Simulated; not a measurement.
## F-CC-F chair on Cu(111): work function and capacitance

Wanted: Δφ, ε and EOT of F-CC-F chair on Cu(111).

Program: an electronic-structure code. Level of theory: plane-wave DFT, LDA, built-in PAW. Results are calculated unless marked as measured.

### Step 1. Set-up

The cell holds 4 atoms: 4 Cu. Its edges and angles: a = 2.508 Å, b = 2.508 Å, c = 24.342 Å, α = 90.0°, β = 90.0°, γ = 120.0°. Vacuum lies along c.

### Step 2. The bare metal

The metal alone, strained to the film's lattice, gives the work function from which the change is counted. The dipole correction removes the false field that a one-sided slab makes across the periodic vacuum, so each face gets a flat vacuum level of its own.

Input file input.yaml:

```yaml
crystal:
  lattice:
    - [2.508, 0.0, 0.0]
    - [-1.254, 2.1719917127, 0.0]
    - [0.0, 0.0, 24.341610537]
  atoms:
    - { symbol: Cu, position: [0.0, 0.0, 0.3697372442] }
    - { symbol: Cu, position: [0.66666667, 0.33333333, 0.4565790814] }
    - { symbol: Cu, position: [0.33333333, 0.66666667, 0.5434209186] }
    - { symbol: Cu, position: [0.0, 0.0, 0.6302627558] }
kpoints:
  mp_grid: { grid: [18, 18, 1] }
hamiltonian:
  xc: lda
scf:
  occupations: { method: fermi_dirac, width: 0.1 }
  convergence: { dr2_threshold: 1.0e-09 }
efield:
  axis: 3
  dipole_correction: true
  ramp_position: 0.97
  ramp_width: 0.06
relax:
  f_tol: 0.005
  max_steps: 90
  constraints: [{ sites: [0, 1] }]
output:
  write_potential: true
  write_density: true
  volumetric_format: npy
```

The run is started by

```console
$ dft run input.yaml --threads 4 --pin off --max-ram 12288MiB --backend cpu --events-out ev --progress --plain --runs-dir out
```

Numbers of over 12 decimals in the logs are rounded to 6 here.

The program printed:

```text
Engine: dft, aarch64-unknown-linux-gnu
Pseudopotentials: kind: paw
Pseudopotential: Cu, paw, valence charge 19, recommended cutoff 420 eV (normal), Cu.paw
Functional definition: SPW92
  exchange = slater_x
  correlation = pw_c
Crystal: 4 atoms, lattice volume = 132.597 Å³
Basis set: ecut = 420 eV, 2571 PW (Γ)
Bands: 46, of which v1, the nominal top of the filled ones, is band 38 counted from 1 (37 counted from 0)
Symmetry: 6 space group operations
k-points: 37 of 324 (time reversal used)
Non-local potential: Cu, projectors of the file, l = 0: 3, l = 1: 2, l = 2: 3, l = 3: 1
PAW form: soft (Blöchl's): semilocal exchange-correlation on the pseudo side does not see the compensation charge
PAW frozen core: Cu, regenerated for the run's functional, and the local potential with it (the file was generated under x = pbe(κ = 0.804, μ = 0.219515), c = pbe(β = 0.066725))
PAW one-centre angular grid: Cu, 590 points (default); XC on 64 Gauss nodes
Initial density: superposition of atomic densities (neutral atoms: chi_scale 0, normalization atom), corrected by the library's trained network
Initial wavefunctions: pseudopotential atomic-orbital guess
Functional: x = slater, c = lda
SCF iter   1: F=—  HF=-26221.604771 eV  |F-HF|=—  |Δ(HF+E_count)|=         —  Δρ=1.48e-2  dr2=1.70e-1  ethr=1.77e-3  p=-0.000 e·Å  D=-5.02e-14 V/Å  ΔV_dip=0.00 eV  dr2_dipole=5.81e-9  V_vac-E_F(+/−)=5.10/5.10 eV  ⟨swp⟩=8.9  Hψ=7655  notcnv=0  defer=28
efield: sawtooth ramp at fractional position 0.9700 (set: `efield.ramp_position`, or a place that a band, a saddle search or an elastic batch's reference lends), width 0.0600; the density the first Hamiltonian is built on has a dipole p = -0.000 e·Å; the dipole correction subtracts the counter field D = -5.02e-14 V/Å, which shifts the + side's vacuum level by +0.00 eV against the − side's; the planar-averaged density in the ramp window peaks in size at 4.2e-5 e/Å³
preconditioner: auto → LDOS  [metal: Δε(μ)=0.055 eV  Ē_g=8.609 eV  σ=0.100 eV  W_gap=0.14  n_scr=18 (ndim 8)  ℏωp=21.4 eV  f_vac=0.613  D(μ)=1.70/eV (n_scr^D=10)  β→1.0]
SCF iter   2: F=—  HF=-26221.858414 eV  |F-HF|=—  |Δ(HF+E_count)|=   2.54e-1  Δρ=3.90e-2  dr2=1.08e0  ethr=2.23e-4  p=-0.000 e·Å  D=-2.94e-6 V/Å  ΔV_dip=0.00 eV  dr2_dipole=1.87e-8  V_vac-E_F(+/−)=5.40/5.40 eV  ⟨swp⟩=3.0  Hψ=4403  notcnv=0  defer=62  recentre
SCF iter   3: F=—  HF=-26221.573797 eV  |F-HF|=—  |Δ(HF+E_count)|=   2.85e-1  Δρ=2.89e-3  dr2=7.18e-3  ethr=2.23e-4  p=-0.000 e·Å  D=-1.07e-6 V/Å  ΔV_dip=0.00 eV  dr2_dipole=3.88e-9  V_vac-E_F(+/−)=5.21/5.21 eV  ⟨swp⟩=2.7  Hψ=3713  notcnv=0  defer=62
SCF iter   4: F=—  HF=-26221.572187 eV  |F-HF|=—  |Δ(HF+E_count)|=   1.61e-3  Δρ=7.17e-4  dr2=8.56e-4  ethr=9.44e-6  p=0.000 e·Å  D=8.37e-8 V/Å  ΔV_dip=-0.00 eV  dr2_dipole=3.14e-11  V_vac-E_F(+/−)=5.23/5.23 eV  ⟨swp⟩=2.5  Hψ=2965  notcnv=0  defer=59
SCF iter   5: F=—  HF=-26221.572136 eV  |F-HF|=—  |Δ(HF+E_count)|=   5.12e-5  Δρ=4.46e-4  dr2=1.46e-4  ethr=1.13e-6  p=0.000 e·Å  D=5.37e-7 V/Å  ΔV_dip=-0.00 eV  dr2_dipole=4.19e-11  V_vac-E_F(+/−)=5.23/5.23 eV  ⟨swp⟩=2.0  Hψ=2530  notcnv=0  defer=59
SCF iter   6: F=—  HF=-26221.572121 eV  |F-HF|=—  |Δ(HF+E_count)|=   1.50e-5  Δρ=9.33e-5  dr2=9.03e-6  ethr=1.92e-7  p=0.000 e·Å  D=3.86e-7 V/Å  ΔV_dip=-0.00 eV  dr2_dipole=7.89e-12  V_vac-E_F(+/−)=5.24/5.24 eV  ⟨swp⟩=2.0  Hψ=2406  notcnv=0  defer=59
SCF iter   7: F=—  HF=-26221.572117 eV  |F-HF|=—  |Δ(HF+E_count)|=   4.02e-6  Δρ=5.42e-5  dr2=3.28e-6  ethr=1.19e-8  p=-0.000 e·Å  D=-1.59e-7 V/Å  ΔV_dip=0.00 eV  dr2_dipole=1.70e-12  V_vac-E_F(+/−)=5.24/5.24 eV  ⟨swp⟩=2.9  Hψ=3719  notcnv=0  defer=59
SCF iter   8: F=—  HF=-26221.572124 eV  |F-HF|=—  |Δ(HF+E_count)|=   6.50e-6  Δρ=1.29e-5  dr2=1.99e-7  ethr=4.31e-9  p=0.000 e·Å  D=2.93e-7 V/Å  ΔV_dip=-0.00 eV  dr2_dipole=3.92e-12  V_vac-E_F(+/−)=5.25/5.25 eV  ⟨swp⟩=2.1  Hψ=2224  notcnv=0  defer=59
SCF iter   9: F=—  HF=-26221.572124 eV  |F-HF|=—  |Δ(HF+E_count)|=   1.49e-7  Δρ=7.65e-6  dr2=5.21e-8  ethr=2.62e-10  p=-0.000 e·Å  D=-9.14e-7 V/Å  ΔV_dip=0.00 eV  dr2_dipole=3.28e-11  V_vac-E_F(+/−)=5.25/5.25 eV  ⟨swp⟩=2.0  Hψ=2699  notcnv=0  defer=59
SCF iter  10: F=—  HF=-26221.572124 eV  |F-HF|=—  |Δ(HF+E_count)|=   2.81e-9  Δρ=5.35e-6  dr2=2.42e-8  ethr=6.86e-11  p=0.000 e·Å  D=1.35e-6 V/Å  ΔV_dip=-0.00 eV  dr2_dipole=8.00e-11  V_vac-E_F(+/−)=5.25/5.25 eV  ⟨swp⟩=2.0  Hψ=2422  notcnv=0  defer=59
SCF iter  11: F=-26221.572124 eV  HF=-26221.572124 eV  |F-HF|=2.25e-9  |Δ(HF+E_count)|=   3.61e-9  Δρ=9.35e-7  dr2=7.98e-10  ethr=1.32e-12  p=0.000 e·Å  D=4.73e-8 V/Å  ΔV_dip=-0.00 eV  dr2_dipole=8.23e-14  V_vac-E_F(+/−)=5.25/5.25 eV  ⟨swp⟩=7.8  Hψ=11512  notcnv=0
SCF 1 converged in 11 iterations: F = -26221.572124 eV  dr2 = 7.98e-10
  greatest PAW one-centre occupation: 1.000 electrons in one spin orbital (limit 2), on the Cu atom at site 3 (counted from 0), in its partial waves of l = 0
relax step   1: F+E_penalty+E_count = -26221.57212392 eV  Δ(F+E_penalty+E_count) = +0.000e0 eV  max|allowed force component| = 4.876e-1 eV/Å  Δτ_max = 0.0000 Å  (11 SCF iters, accepted)
Initial density: handed on by an earlier stage of this run
Initial wavefunctions: those handed on with the density
iter 1 solved again at ethr=1.20e-4 eV; its pass at ethr=3.10e-3 eV (dr2=9.11e-2 eV) is discarded
SCF iter   1: F=—  HF=-26221.640280 eV  |F-HF|=—  |Δ(HF+E_count)|=         —  Δρ=1.04e-2  dr2=8.61e-2  ethr=1.20e-4  p=-0.000 e·Å  D=-5.18e-6 V/Å  ΔV_dip=0.00 eV  dr2_dipole=4.69e-3  V_vac-E_F(+/−)=5.23/5.23 eV  ⟨swp⟩=1.8  Hψ=6679  notcnv=0  defer=56
efield: sawtooth ramp at fractional position 0.9700 (set: `efield.ramp_position`, or a place that a band, a saddle search or an elastic batch's reference lends), width 0.0600; the density the first Hamiltonian is built on has a dipole p = -0.000 e·Å; the dipole correction subtracts the counter field D = -5.18e-6 V/Å, which shifts the + side's vacuum level by +0.00 eV against the − side's; the planar-averaged density in the ramp window peaks in size at 3.0e-5 e/Å³
preconditioner: auto → LDOS  [metal: Δε(μ)=0.014 eV  Ē_g=8.841 eV  σ=0.100 eV  W_gap=0.04  n_scr=18 (ndim 8)  ℏωp=21.4 eV  f_vac=0.615  D(μ)=1.65/eV (n_scr^D=10)  β→1.0]
SCF iter   2: F=—  HF=-26221.646261 eV  |F-HF|=—  |Δ(HF+E_count)|=   5.98e-3  Δρ=1.33e-2  dr2=1.51e-1  ethr=1.13e-4  p=-0.004 e·Å  D=-5.31e-3 V/Å  ΔV_dip=0.13 eV  dr2_dipole=6.71e-3  V_vac-E_F(+/−)=5.37/5.24 eV  ⟨swp⟩=2.1  Hψ=3228  notcnv=0  defer=56
[...]
SCF iter  13: F=-26221.634599 eV  HF=-26221.634599 eV  |F-HF|=1.49e-10  |Δ(HF+E_count)|=   2.15e-8  Δρ=8.51e-7  dr2=8.57e-10  ethr=1.32e-12  p=0.002 e·Å  D=2.65e-3 V/Å  ΔV_dip=-0.06 eV  dr2_dipole=9.24e-11  V_vac-E_F(+/−)=5.16/5.23 eV  ⟨swp⟩=8.8  Hψ=10432  notcnv=0
SCF 3 converged in 13 iterations: F = -26221.634599 eV  dr2 = 8.57e-10
relax step   3: F+E_penalty+E_count = -26221.63459933 eV  Δ(F+E_penalty+E_count) = -2.125e-2 eV  max|allowed force component| = 7.182e-2 eV/Å  Δτ_max = 0.1601 Å  (13 SCF iters, accepted)
SCF iter   1: F=—  HF=-26221.636816 eV  |F-HF|=—  |Δ(HF+E_count)|=         —  Δρ=2.07e-3  dr2=2.69e-3  ethr=7.67e-5  p=0.002 e·Å  D=2.65e-3 V/Å  ΔV_dip=-0.06 eV  dr2_dipole=4.89e-6  V_vac-E_F(+/−)=5.16/5.23 eV  ⟨swp⟩=3.7  Hψ=3601  notcnv=0  defer=64
efield: sawtooth ramp at fractional position 0.9700 (set: `efield.ramp_position`, or a place that a band, a saddle search or an elastic batch's reference lends), width 0.0600; the density the first Hamiltonian is built on has a dipole p = 0.002 e·Å; the dipole correction subtracts the counter field D = 2.65e-3 V/Å, which shifts the + side's vacuum level by -0.06 eV against the − side's; the planar-averaged density in the ramp window peaks in size at 9.4e-6 e/Å³
preconditioner: auto → LDOS  [metal: Δε(μ)=0.022 eV  Ē_g=8.907 eV  σ=0.100 eV  W_gap=0.05  n_scr=18 (ndim 8)  ℏωp=21.4 eV  f_vac=0.622  D(μ)=1.49/eV (n_scr^D=10)  β→1.0]
SCF iter   2: F=—  HF=-26221.635861 eV  |F-HF|=—  |Δ(HF+E_count)|=   9.55e-4  Δρ=1.41e-3  dr2=2.34e-3  ethr=3.54e-6  p=0.002 e·Å  D=3.37e-3 V/Å  ΔV_dip=-0.08 eV  dr2_dipole=2.70e-4  V_vac-E_F(+/−)=5.15/5.23 eV  ⟨swp⟩=2.8  Hψ=3616  notcnv=0  defer=61
SCF iter   3: F=—  HF=-26221.636107 eV  |F-HF|=—  |Δ(HF+E_count)|=   2.46e-4  Δρ=2.08e-3  dr2=3.45e-3  ethr=3.08e-6  p=0.001 e·Å  D=2.01e-3 V/Å  ΔV_dip=-0.05 eV  dr2_dipole=7.57e-5  V_vac-E_F(+/−)=5.18/5.23 eV  ⟨swp⟩=2.2  Hψ=3098  notcnv=0  defer=61
SCF iter   4: F=—  HF=-26221.635588 eV  |F-HF|=—  |Δ(HF+E_count)|=   5.19e-4  Δρ=1.03e-3  dr2=8.40e-4  ethr=3.08e-6  p=0.002 e·Å  D=2.12e-3 V/Å  ΔV_dip=-0.05 eV  dr2_dipole=1.27e-5  V_vac-E_F(+/−)=5.18/5.23 eV  ⟨swp⟩=2.2  Hψ=2292  notcnv=0  defer=61
SCF iter   5: F=—  HF=-26221.635431 eV  |F-HF|=—  |Δ(HF+E_count)|=   1.57e-4  Δρ=3.47e-4  dr2=9.46e-5  ethr=1.11e-6  p=0.002 e·Å  D=2.35e-3 V/Å  ΔV_dip=-0.06 eV  dr2_dipole=3.15e-6  V_vac-E_F(+/−)=5.17/5.23 eV  ⟨swp⟩=2.0  Hψ=2330  notcnv=0  defer=61
SCF iter   6: F=—  HF=-26221.635409 eV  |F-HF|=—  |Δ(HF+E_count)|=   2.20e-5  Δρ=7.78e-5  dr2=5.83e-6  ethr=1.24e-7  p=0.002 e·Å  D=2.37e-3 V/Å  ΔV_dip=-0.06 eV  dr2_dipole=4.74e-7  V_vac-E_F(+/−)=5.17/5.23 eV  ⟨swp⟩=2.1  Hψ=2633  notcnv=0  defer=61
SCF iter   7: F=—  HF=-26221.635416 eV  |F-HF|=—  |Δ(HF+E_count)|=   6.77e-6  Δρ=8.71e-6  dr2=6.90e-8  ethr=7.67e-9  p=0.002 e·Å  D=2.37e-3 V/Å  ΔV_dip=-0.06 eV  dr2_dipole=5.47e-9  V_vac-E_F(+/−)=5.17/5.23 eV  ⟨swp⟩=2.0  Hψ=2789  notcnv=0  defer=61
SCF iter   8: F=—  HF=-26221.635416 eV  |F-HF|=—  |Δ(HF+E_count)|=   4.65e-7  Δρ=1.16e-5  dr2=1.36e-7  ethr=9.08e-11  p=0.002 e·Å  D=2.37e-3 V/Å  ΔV_dip=-0.06 eV  dr2_dipole=8.53e-9  V_vac-E_F(+/−)=5.17/5.23 eV  ⟨swp⟩=2.9  Hψ=3526  notcnv=0  defer=61
SCF iter   9: F=—  HF=-26221.635416 eV  |F-HF|=—  |Δ(HF+E_count)|=   7.21e-8  Δρ=5.45e-6  dr2=3.36e-8  ethr=9.08e-11  p=0.002 e·Å  D=2.37e-3 V/Å  ΔV_dip=-0.06 eV  dr2_dipole=2.06e-9  V_vac-E_F(+/−)=5.17/5.23 eV  ⟨swp⟩=2.1  Hψ=2525  notcnv=0  defer=61
SCF iter  10: F=—  HF=-26221.635416 eV  |F-HF|=—  |Δ(HF+E_count)|=   8.44e-9  Δρ=1.57e-6  dr2=2.32e-9  ethr=4.42e-11  p=0.002 e·Å  D=2.37e-3 V/Å  ΔV_dip=-0.06 eV  dr2_dipole=3.08e-11  V_vac-E_F(+/−)=5.17/5.23 eV  ⟨swp⟩=2.0  Hψ=2397  notcnv=0  defer=61
SCF iter  11: F=—  HF=-26221.635416 eV  |F-HF|=—  |Δ(HF+E_count)|=   3.23e-9  Δρ=9.62e-7  dr2=1.03e-9  ethr=1.32e-12  p=0.002 e·Å  D=2.37e-3 V/Å  ΔV_dip=-0.06 eV  dr2_dipole=9.74e-13  V_vac-E_F(+/−)=5.17/5.23 eV  ⟨swp⟩=8.9  Hψ=10556  notcnv=0
SCF iter  12: F=-26221.635417 eV  HF=-26221.635417 eV  |F-HF|=1.09e-10  |Δ(HF+E_count)|=   1.54e-9  Δρ=2.35e-7  dr2=7.94e-11  ethr=1.32e-12  p=0.002 e·Å  D=2.37e-3 V/Å  ΔV_dip=-0.06 eV  dr2_dipole=1.75e-11  V_vac-E_F(+/−)=5.17/5.23 eV  ⟨swp⟩=8.0  Hψ=9469  notcnv=0
SCF 4 converged in 12 iterations: F = -26221.635417 eV  dr2 = 7.94e-11
relax step   4: F+E_penalty+E_count = -26221.63541650 eV  Δ(F+E_penalty+E_count) = -8.172e-4 eV  max|allowed force component| = 1.273e-3 eV/Å  Δτ_max = 0.0241 Å  (12 SCF iters, accepted)
NSCF: frozen V_eff on 37 k-points
the band table was solved once a step of the walk had ended and its energy, with any forces and stress, was formed, with the checks that follow a solve (8697 applications of the Hamiltonian). They found nothing against the state; the energy, forces and stress were not computed again (output.eigenvalues in the input reference)
WARN: The output density's exchange-correlation potential varies sharply where the density is thin. Do not read a vacuum level from v_tot or v_xc, or from such a field of the output density. On a cell that repeats whose density bears no net charge and no dipole along the vacuum's axis use v_es (v_loc + v_h of the components); under efield.dipole_correction with no amplitude use v_es + v_field, which holds any externa [...]
SCF converged after 12 iterations
Free energy (F): -26221.635417 eV
Harris-Foulkes:  -26221.635417 eV  (|F-HF|=1.09e-10)
Internal energy: -26221.588840 eV  (E = F + TS)
E sigma→0 (E₀):  -26221.612128 eV
Entropy (-TS):   -0.046576 eV (-11.644 meV/atom)
Fermi energy:    2.497522 eV
Dipole field:    D = 0.002360 V/Å  (p = 0.001729 e·Å, saw-weighted, corrected)
Work function:   Φ+ = 5.1731 eV   Φ− = 5.2305 eV
Levels:          The Fermi level and band energies are counted from a zero that moves with the ramp; work functions are not
--- Per-component energies (eV) ---
  E_band       = -2503.676580
  E_kinetic    = 1203.344833
  E_local      = -192795.275423  (includes V_loc(G=0)·N_el)
  E_nonlocal   = 1578.341382
  E_hartree    = 94890.990182
  E_xc         = -355.848375
  E_vxc        = -461.509344  (∫ρ·V_xc dr)
  E_paw        = -6374.319634  (= ΣΔE_a)
  E_vpaw       = -1810.576577  (= ΣTr[D̂ρ^β])
  E_aug_tail   = 0.000782  (compensation charges beyond the density's cutoff)
  E_efield     = 0.000002  (sawtooth field / dipole correction)
  E_vefield    = 0.015821  (∫n·V_field dr)
  E_ewald      = 75629.378770
  E_core_change = 1.798640  (= ΣΔE_core)
  E_smearing   = -0.046576  (= −TS)
  E_closure    = -0.000000  (closes the sum)
  Σ components = -26221.635417   (vs F -26221.635417, Δ=0.00e0)
--- Forces (eV/Å), atoms counted from 1 ---
  atom   1  Cu     0.00000000    -0.00000000     0.47191323
  atom   2  Cu    -0.00000000    -0.00000000    -0.47395055
  atom   3  Cu     0.00000000    -0.00000000     0.00127341
  atom   4  Cu     0.00000000     0.00000000     0.00070729
  max |Σ_I F_I| component: 5.66e-5 eV/Å
--- Band table (eV; the first three rows and the last of 37) ---
  k-point 0: bands = [... 34 lower, 0.4361, 0.7705, 0.7705, 0.9129, 0.9129, 1.2390, 2.2237, 7.0765, ... 4 higher]
  k-point 1: bands = [... 34 lower, 0.4710, 0.6071, 0.7634, 0.7683, 0.9139, 1.4959, 2.5186, 7.1568, ... 4 higher]
  k-point 2: bands = [... 34 lower, 0.4375, 0.4465, 0.7624, 0.7653, 0.9167, 1.9556, 3.1745, 7.3970, ... 4 higher]
  k-point 36: bands = [... 34 lower, 0.7922, 0.8283, 6.0444, 6.2888, 6.3620, 7.1457, 7.2333, 8.0065, ... 4 higher]
--- Relaxed structure (4 steps of the walk, 4 accepted, 0 SCFs on fresh bases) ---
  F+E_penalty+E_count = -26221.63541650 eV   max|allowed force component| = 1.273e-3 eV/Å
  atoms:
    - { symbol: Cu, position: [0.0, 0.0, 0.369737] }
    - { symbol: Cu, position: [0.666667, 0.333333, 0.456579] }
    - { symbol: Cu, position: [0.333333, 0.666667, 0.538701] }
    - { symbol: Cu, position: [-3.5094574425384045e-18, 0, 0.620492] }
```

Run time: 31 s. Hardware: 4 threads of Arm Neoverse V1, shared host; peak memory 0.49 GiB.

Relaxation path:

| step | energy less that of the first step (eV) | largest force component (eV/Å) |
| --- | --- | --- |
| 1 | 0.0000 | 0.4876 |
| 2 | -0.0412 | 0.3171 |
| 3 | -0.0625 | 0.0718 |
| 4 | -0.0633 | 0.0013 |

Forces are held to the 6 operations that the run works with; a distortion that breaks them can't arise in this run.

The atoms that moved most (Å):

| atom | dx | dy | dz | length |
| --- | --- | --- | --- | --- |
| Cu4 | 0.000 | 0.000 | -0.238 | 0.238 |
| Cu3 | 0.000 | 0.000 | -0.115 | 0.115 |

Final coordinates:

```xyz
4
Lattice="2.5080 0.0000 0.0000 -1.2540 2.1720 0.0000 0.0000 0.0000 24.3416" Properties=species:S:1:pos:R:3
Cu    0.0000    0.0000    9.0000
Cu    1.2540    0.7240   11.1139
Cu    0.0000    1.4480   13.1129
Cu    0.0000    0.0000   15.1038
```

Numbers from this step:

- energy at zero smearing: -26221.6121 eV
- work function, upper face: 5.173 eV
- work function, lower face: 5.231 eV
- dipole along the normal: 0.001729 e·Å
- step between the vacuum levels: -0.05746 eV

Running mean over 2.114 and then 5.867 Å of the planar mean; the ramp of the sawtooth is left out. Table of electron's electrostatic potential energy less the Fermi level by z:

| z (Å) | electron's electrostatic potential energy less the Fermi level (eV) |
| --- | --- |
| 3 | 5.23 |
| 4 | 5.19 |
| 5 | 4.69 |
| 6 | 2.74 |
| 7 | 0.362 |
| 8 | -2.04 |
| 9 | -4.54 |
| 10 | -7.06 |
| 11 | -8.90 |
| 12 | -9.38 |
| 13 | -9.18 |
| 14 | -7.60 |
| 15 | -5.15 |
| 16 | -2.62 |
| 17 | -0.0878 |
| 18 | 2.43 |
| 19 | 4.49 |
| 20 | 5.12 |
| 21 | 5.17 |

The relaxation took 4 steps and lowered the energy by 0.063 eV; the largest force on the free atoms ends at 0.0013 eV/Å.

The work function of the upper face is 5.17 eV.

(Part 1 of 6 ends here.)

[Logs are printed without paths, hosts, clocks, repeated set-up lines and the standing remarks that a program may print on its own settings, such as how far it seeks lower states.]

[Hosts, paths, dates, database ids (printed as entryN), source tags and the programs' standing remarks are cut or masked in the printed files.]

[Maps of the electrostatic potential energy from the program leave out the sawtooth potential of an applied field or a dipole correction, so their vacuum need not be flat; planar profiles and work functions include it.]
